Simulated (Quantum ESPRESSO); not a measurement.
# KTaO3, cubic perovskite type, strained in the (001) plane: a series in biaxial strain in the plane, part 5 of 6

What law, if any, do the results for KTaO3, cubic perovskite type, strained in the (001) plane follow against biaxial strain in the plane?

Quantum ESPRESSO 7.5; plane-wave DFT, PBE, JTH PAW pseudopotentials.

So far. Step 3 (Relaxing cell and ions, -4 %):  The last row is no step: it is a fresh SCF in the final cell with a new plane-wave basis, -3 meV from the row before. Step 6 (Variable-cell relaxation, -3 %):  The last row is no step: it is a fresh SCF in the final cell with a new plane-wave basis, -2 meV from the row before.

## Step 9: Relaxing cell and ions, 3 %

Contents of m7.relax.in:

```
&control
  prefix = 'm7.relax'
  outdir = './out'
  pseudo_dir = './pseudo'
  nstep = 40
  forc_conv_thr = 0.001
  calculation = 'vc-relax'
/
&system
  ibrav = 0
  nat = 5
  ntyp = 3
  ecutwfc = 56
  ecutrho = 448
  occupations = 'fixed'
/
&electrons
  conv_thr = 1e-10
  mixing_beta = 0.6
  electron_maxstep = 120
/
&ions
/
&cell
  cell_dofree = 'z'
  press_conv_thr = 0.3
/
ATOMIC_SPECIES
  K   39.0983  K.GGA_PBE-JTH.UPF
  O   15.9990  O.GGA_PBE-JTH.UPF
  Ta  180.9479  Ta.GGA_PBE-JTH.UPF
CELL_PARAMETERS angstrom
  4.14025205261000 0.00000000000000 0.00000000000000
  0.00000000000000 4.14025205261000 0.00000000000000
  0.00000000000000 0.00000000000000 4.01966218700000
ATOMIC_POSITIONS crystal
  K   0.000000000000 0.000000000000 0.000000000000
  O   0.500000000000 0.500000000000 0.000000000000
  Ta  0.500000000000 0.500000000000 0.500000000000
  O   0.500000000000 0.000000000000 0.500000000000
  O   0.000000000000 0.500000000000 0.500000000000
K_POINTS automatic
  6 6 6 0 0 0
```

On the command line:

```
$ OMP_NUM_THREADS=1 mpirun -n 4 pw.x -nk 4 -in m7.relax.in > m7.relax.out
```

Output:

```text
[banner, memory and clock lines left out]
Program PWSCF v.7.5 starts
[...]
Message from routine setup:
[...]
number of electrons       =        40.00
     number of Kohn-Sham states=           20
     kinetic-energy cutoff     =      56.0000  Ry
     charge density cutoff     =     448.0000  Ry
[...]
number of k points=    40
[...]
Dense  grid:    74531 G-vectors     FFT dimensions: (  54,  54,  54)
[...]
Starting wfcs are   55 randomized atomic wfcs
[...]
estimated scf accuracy    <       1.90154337 Ry
[...]
estimated scf accuracy    <       3.30914915 Ry
[...]
estimated scf accuracy    <       0.03248103 Ry
[...]
estimated scf accuracy    <       0.02512250 Ry
[...]
estimated scf accuracy    <       0.00583820 Ry
[...]
estimated scf accuracy    <       0.00493193 Ry
[...]
estimated scf accuracy    <       0.00043909 Ry
[...]
estimated scf accuracy    <       0.00013654 Ry
[...]
estimated scf accuracy    <       0.00003497 Ry
[...]
estimated scf accuracy    <       0.00002139 Ry
[...]
estimated scf accuracy    <       0.00000599 Ry
[...]
estimated scf accuracy    <       0.00000110 Ry
[...]
estimated scf accuracy    <       0.00000016 Ry
[...]
estimated scf accuracy    <       0.00000004 Ry
[...]
estimated scf accuracy    <          8.3E-09 Ry
[...]
estimated scf accuracy    <          7.2E-10 Ry
[...]
estimated scf accuracy    <          2.2E-10 Ry
[...]
estimated scf accuracy    <          1.8E-09 Ry
[...]
estimated scf accuracy    <          7.4E-10 Ry
[...]
estimated scf accuracy    <          5.0E-10 Ry
[...]
estimated scf accuracy    <          2.5E-10 Ry
[...]
highest occupied level (ev):     7.6653
!    total energy              =    -965.68564997 Ry
[...]
estimated scf accuracy    <          2.0E-12 Ry
[...]
one-electron contribution =     -74.81356503 Ry
     hartree contribution      =      60.96416346 Ry
     xc contribution           =     -56.84110019 Ry
     ewald contribution        =    -201.68646949 Ry
[...]
convergence has been achieved in  22 iterations
[...]
Total force =     0.000000     Total SCF correction =     0.000000
[...]
estimated scf accuracy    <       0.00007005 Ry
[...]
estimated scf accuracy    <       0.00005114 Ry
[...]
estimated scf accuracy    <       0.00000239 Ry
[...]
estimated scf accuracy    <       0.00000084 Ry
[...]
estimated scf accuracy    <       0.00000061 Ry
[...]
estimated scf accuracy    <       0.00000014 Ry
[...]
estimated scf accuracy    <       0.00000002 Ry
[...]
estimated scf accuracy    <       0.00000002 Ry
[...]
estimated scf accuracy    <          2.8E-10 Ry
[...]
estimated scf accuracy    <          1.1E-09 Ry
[...]
highest occupied level (ev):     7.7596
!    total energy              =    -965.68623678 Ry
[...]
estimated scf accuracy    <          2.7E-12 Ry
[...]
one-electron contribution =     -74.17283487 Ry
     hartree contribution      =      60.78736818 Ry
     xc contribution           =     -56.86411268 Ry
     ewald contribution        =    -202.12713894 Ry
[...]
convergence has been achieved in  11 iterations
[...]
Total force =     0.000000     Total SCF correction =     0.000000
[...]
estimated scf accuracy    <       0.00002047 Ry
[...]
estimated scf accuracy    <       0.00002676 Ry
[...]
estimated scf accuracy    <       0.00000074 Ry
[...]
estimated scf accuracy    <       0.00000038 Ry
[...]
estimated scf accuracy    <       0.00000011 Ry
[...]
estimated scf accuracy    <       0.00000011 Ry
[...]
estimated scf accuracy    <       0.00000001 Ry
[...]
estimated scf accuracy    <          5.2E-09 Ry
[...]
estimated scf accuracy    <          1.0E-09 Ry
[...]
estimated scf accuracy    <          1.9E-10 Ry
[...]
estimated scf accuracy    <          3.3E-11 Ry
[...]
estimated scf accuracy    <          1.9E-11 Ry
[...]
estimated scf accuracy    <          1.2E-12 Ry
[...]
highest occupied level (ev):     7.8056
!    total energy              =    -965.68630253 Ry
[...]
estimated scf accuracy    <          2.2E-14 Ry
[...]
one-electron contribution =     -73.86403885 Ry
     hartree contribution      =      60.70313449 Ry
     xc contribution           =     -56.87548195 Ry
     ewald contribution        =    -202.33995450 Ry
[...]
convergence has been achieved in  14 iterations
[...]
Total force =     0.000000     Total SCF correction =     0.000000
[...]
estimated scf accuracy    <       0.00000006 Ry
[...]
estimated scf accuracy    <       0.00000008 Ry
[...]
estimated scf accuracy    <          2.2E-09 Ry
[...]
estimated scf accuracy    <          1.2E-09 Ry
[...]
estimated scf accuracy    <          3.0E-10 Ry
[...]
estimated scf accuracy    <          3.1E-10 Ry
[...]
estimated scf accuracy    <          3.2E-11 Ry
[...]
estimated scf accuracy    <          1.5E-11 Ry
[...]
estimated scf accuracy    <          3.7E-12 Ry
[...]
highest occupied level (ev):     7.8030
!    total energy              =    -965.68630275 Ry
[...]
estimated scf accuracy    <          1.6E-13 Ry
[...]
one-electron contribution =     -73.88106132 Ry
     hartree contribution      =      60.70775961 Ry
     xc contribution           =     -56.87485043 Ry
     ewald contribution        =    -202.32821452 Ry
[...]
convergence has been achieved in  10 iterations
[...]
Total force =     0.000000     Total SCF correction =     0.000000
[...]
number of electrons       =        40.00
     number of Kohn-Sham states=           20
     kinetic-energy cutoff     =      56.0000  Ry
     charge density cutoff     =     448.0000  Ry
[...]
number of k points=    40
[...]
Dense  grid:    73787 G-vectors     FFT dimensions: (  54,  54,  54)
[...]
Starting wfcs are   55 randomized atomic wfcs
[...]
estimated scf accuracy    <       1.80024414 Ry
[...]
estimated scf accuracy    <       2.65394029 Ry
[...]
estimated scf accuracy    <       0.02324475 Ry
[...]
estimated scf accuracy    <       0.01881845 Ry
[...]
estimated scf accuracy    <       0.00349651 Ry
[...]
estimated scf accuracy    <       0.00291336 Ry
[...]
estimated scf accuracy    <       0.00009248 Ry
[...]
estimated scf accuracy    <       0.00038327 Ry
[...]
estimated scf accuracy    <       0.00016126 Ry
[...]
estimated scf accuracy    <       0.00000277 Ry
[...]
estimated scf accuracy    <       0.00000625 Ry
[...]
estimated scf accuracy    <       0.00000777 Ry
[...]
estimated scf accuracy    <       0.00000214 Ry
[...]
estimated scf accuracy    <          6.8E-09 Ry
[...]
estimated scf accuracy    <       0.00000001 Ry
[...]
estimated scf accuracy    <       0.00000003 Ry
[...]
estimated scf accuracy    <       0.00000002 Ry
[...]
estimated scf accuracy    <          8.1E-11 Ry
[...]
estimated scf accuracy    <          1.2E-09 Ry
[...]
estimated scf accuracy    <          1.0E-09 Ry
[...]
estimated scf accuracy    <          2.4E-10 Ry
[...]
estimated scf accuracy    <          3.7E-12 Ry
[...]
estimated scf accuracy    <          4.3E-12 Ry
[...]
highest occupied level (ev):     7.8031
!    total energy              =    -965.68616881 Ry
[...]
estimated scf accuracy    <          6.7E-13 Ry
[...]
one-electron contribution =     -73.88089574 Ry
     hartree contribution      =      60.70768231 Ry
     xc contribution           =     -56.87480334 Ry
     ewald contribution        =    -202.32821452 Ry
[...]
convergence has been achieved in  24 iterations
[...]
Total force =     0.000000     Total SCF correction =     0.000000
[...]
```

Wall time 95 s (4 MPI ranks of Intel Xeon Platinum 8559C (Emerald Rapids), shared host); peak memory 0.74 GiB.

The steps of the relaxation:

```tsv
step	energy less that of the first step (eV)	largest force (eV/Å)	volume (Å³)
1	0.0000	0.0000	68.90
2	-0.0080	0.0000	68.43
3	-0.0089	0.0000	68.20
4	-0.0089	0.0000	68.21
5	-0.0071	0.0000	68.21
```

```tsv
conventional cell, symmetrised	before	after	change
a (Å)	4.140	4.140	+0.0 %
b (Å)	4.140	4.140	+0.0 %
c (Å)	4.020	3.979	-1.0 %
volume (Å³/atom)	13.78	13.64	-1.0 %
```

 The last row is no step: it is a fresh SCF in the final cell with a new plane-wave basis, +2 meV from the row before.

This step gave:

| Item | Value |
| --- | --- |
| free energy | -13138.8297 eV |
| valence top, on the run's zero | 7.803 eV |

## Step 10: SCF with pw.x, 3 %

Contents of m7.scf.in:

```
&control
  prefix = 'm7.scf'
  outdir = './out'
  pseudo_dir = './pseudo'
  calculation = 'scf'
  tprnfor = .true.
/
&system
  ibrav = 0
  nat = 5
  ntyp = 3
  ecutwfc = 45
  ecutrho = 360
  occupations = 'fixed'
  nbnd = 24
/
&electrons
  conv_thr = 1e-09
  mixing_beta = 0.6
  electron_maxstep = 120
/
ATOMIC_SPECIES
  K   39.0983  K.GGA_PBE-JTH.UPF
  O   15.9990  O.GGA_PBE-JTH.UPF
  Ta  180.9479  Ta.GGA_PBE-JTH.UPF
CELL_PARAMETERS angstrom
  4.14025205300000 0.00000000000000 0.00000000000000
  0.00000000000000 4.14025205300000 0.00000000000000
  0.00000000000000 0.00000000000000 3.97939192600000
ATOMIC_POSITIONS crystal
  K   0.000000000000 0.000000000000 0.000000000000
  O   0.500000000000 0.500000000000 0.000000000000
  Ta  0.500000000000 0.500000000000 0.500000000000
  O   0.500000000000 0.000000000000 0.500000000000
  O   0.000000000000 0.500000000000 0.500000000000
K_POINTS automatic
  6 6 6 0 0 0
```

On the command line:

```
$ OMP_NUM_THREADS=1 mpirun -n 4 pw.x -nk 4 -in m7.scf.in > m7.scf.out
```

Output:

```text
[banner, memory and clock lines left out]
Program PWSCF v.7.5 starts
[...]
Message from routine setup:
[...]
number of electrons       =        40.00
     number of Kohn-Sham states=           24
     kinetic-energy cutoff     =      45.0000  Ry
     charge density cutoff     =     360.0000  Ry
[...]
number of k points=    40
[...]
Dense  grid:    53201 G-vectors     FFT dimensions: (  48,  48,  45)
[...]
Starting wfcs are   55 randomized atomic wfcs
[...]
estimated scf accuracy    <       1.87645940 Ry
[...]
estimated scf accuracy    <       4.05594458 Ry
[...]
estimated scf accuracy    <       0.09613024 Ry
[...]
estimated scf accuracy    <       0.04463317 Ry
[...]
estimated scf accuracy    <       0.00872425 Ry
[...]
estimated scf accuracy    <       0.00474066 Ry
[...]
estimated scf accuracy    <       0.00130322 Ry
[...]
estimated scf accuracy    <       0.00023312 Ry
[...]
estimated scf accuracy    <       0.00000439 Ry
[...]
estimated scf accuracy    <       0.00000411 Ry
[...]
estimated scf accuracy    <       0.00000083 Ry
[...]
estimated scf accuracy    <       0.00000063 Ry
[...]
estimated scf accuracy    <       0.00000015 Ry
[...]
estimated scf accuracy    <          9.9E-09 Ry
[...]
highest occupied, lowest unoccupied level (ev):     7.8041    9.7464
!    total energy              =    -965.68227941 Ry
[...]
estimated scf accuracy    <          9.0E-10 Ry
[...]
one-electron contribution =     -73.87627167 Ry
     hartree contribution      =      60.70600427 Ry
     xc contribution           =     -56.87325982 Ry
     ewald contribution        =    -202.32821451 Ry
[...]
convergence has been achieved in  15 iterations
[...]
Total force =     0.000000     Total SCF correction =     0.000000
[...]
```

Wall time 15 s (4 MPI ranks); peak memory 0.44 GiB.

This step gave:

- free energy: -13138.7767 eV
- valence top, on the run's zero: 7.804 eV
- conduction bottom, on the run's zero: 9.746 eV
- gap by band count: 1.942 eV

## Step 11: Complex bands with pwcond.x, 3 %

Contents of m7.cbs.in:

```
&inputcond
  outdir = './out'
  prefixl = 'm7.scf'
  band_file = 'm7.cbs'
  ikind = 0
  ewind = 4.0
  epsproj = 1e-05
  nz1 = 7
  energy0 = 4.5
  denergy = -0.1
/
3
  0.00000000 0.00000000 1.00000000
  0.50000000 0.00000000 1.00000000
  0.50000000 0.50000000 1.00000000
56
```

On the command line:

```
$ OMP_NUM_THREADS=1 mpirun -n 4 pwcond.x -in m7.cbs.in > m7.cbs.out
```

Output:

```text
[banner, memory and clock lines left out]
Program PWCOND v.7.5 starts
[citation notice left out]

[...]
./out/m7.scf.save/
     file K.GGA_PBE-JTH.UPF: wavefunction(s)  3S 4S 3P 4P 0D renormalized
     file O.GGA_PBE-JTH.UPF: wavefunction(s)  0S 2P 0P renormalized
     file Ta.GGA_PBE-JTH.UPF: wavefunction(s)  5S 6S 5P 6P 5D 0D renormalized

     IMPORTANT: XC functional enforced from input :
     Exchange-correlation= PBE
                           (   1   4   3   4   0   0   0)
     Any further DFT definition will be discarded
[...]
Right moving states:
   k1(2pi/a)   k2(2pi/a)   E-Ef (eV)
   0.1787062  -0.0000000  -0.9000000
   0.1787062  -0.0000000  -0.9000000
 Left moving states:
   k1(2pi/a)   k2(2pi/a)   E-Ef (eV)
  -0.1787062  -0.0000000  -0.9000000
  -0.1787062  -0.0000000  -0.9000000

---  E-Ef =   -1.0000000  k =    0.5000000   0.5000000
---  ie =         56  ik =          3
 Nchannels of the left tip =            2
 Right moving states:
   k1(2pi/a)   k2(2pi/a)   E-Ef (eV)
   0.1589109  -0.0000000  -1.0000000
   0.1589109  -0.0000000  -1.0000000
 Left moving states:
   k1(2pi/a)   k2(2pi/a)   E-Ef (eV)
  -0.1589109  -0.0000000  -1.0000000
  -0.1589109  -0.0000000  -1.0000000

[...]
```

It took 2.2 min on 4 MPI ranks; peak memory 0.34 GiB; 8.8 min of CPU time.

K across = (0, 0) in the cell's reciprocal vectors; values within 0.0025 1/Å of each other count once, columns are sorted by size at each energy, a dash where no further value was kept. Table of Im kz of the slowest decaying states by energy, zero at the highest filled level of the SCF mesh:

```tsv
energy (eV)	decay 1 (Å⁻¹)	decay 2 (Å⁻¹)	decay 3 (Å⁻¹)
-1.00	0.102	0.399	0.587
-0.80	0.151	0.187	0.432
-0.60	0.063	0.146	0.32
-0.40	0.134	0.207	0.406
-0.20	0.171	0.228	0.463
-0.10	0.185	0.235	0.486
0.00	0.197	0.24	0.506
0.10	0.207	0.243	0.523
0.30	0.224	0.246	0.544
0.50	0.238	0.245	0.554
0.70	0.24	0.249	0.563
0.90	0.23	0.258	0.569
1.10	0.217	0.266	0.574
1.30	0.198	0.273	0.577
1.50	0.173	0.278	0.578
1.70	0.137	0.282	0.547
1.80	0.113	0.284	0.442
2.00	0.287	0.576	0.657
2.20	0.289	0.356	0.573
2.40	0.29	0.54	0.568
2.60	0.291	0.562	0.634
2.80	0.29	0.554	0.661
3.00	0.289	0.545	0.66
3.20	0.287	0.535	0.657
3.40	0.285	0.523	0.653
3.60	0.281	0.51	0.648
3.70	0.279	0.502	0.646
3.90	0.275	0.486	0.639
4.10	0.269	0.467	0.632
4.30	0.263	0.446	0.623
4.50	0.255	0.422	0.613
```

(Continued in part 6 of 6.)

[Logs are printed without paths, hosts, clocks, repeated set-up lines and the standing remarks that a program may print on its own settings, such as how far it seeks lower states.]

[Hosts, paths, dates, database ids (printed as entryN), source tags and the programs' standing remarks are cut or masked in the printed files.]

[Maps of the electrostatic potential energy from the unnamed code leave out the sawtooth potential of an applied field or a dipole correction, so their vacuum need not be flat; planar profiles and work functions include it.]
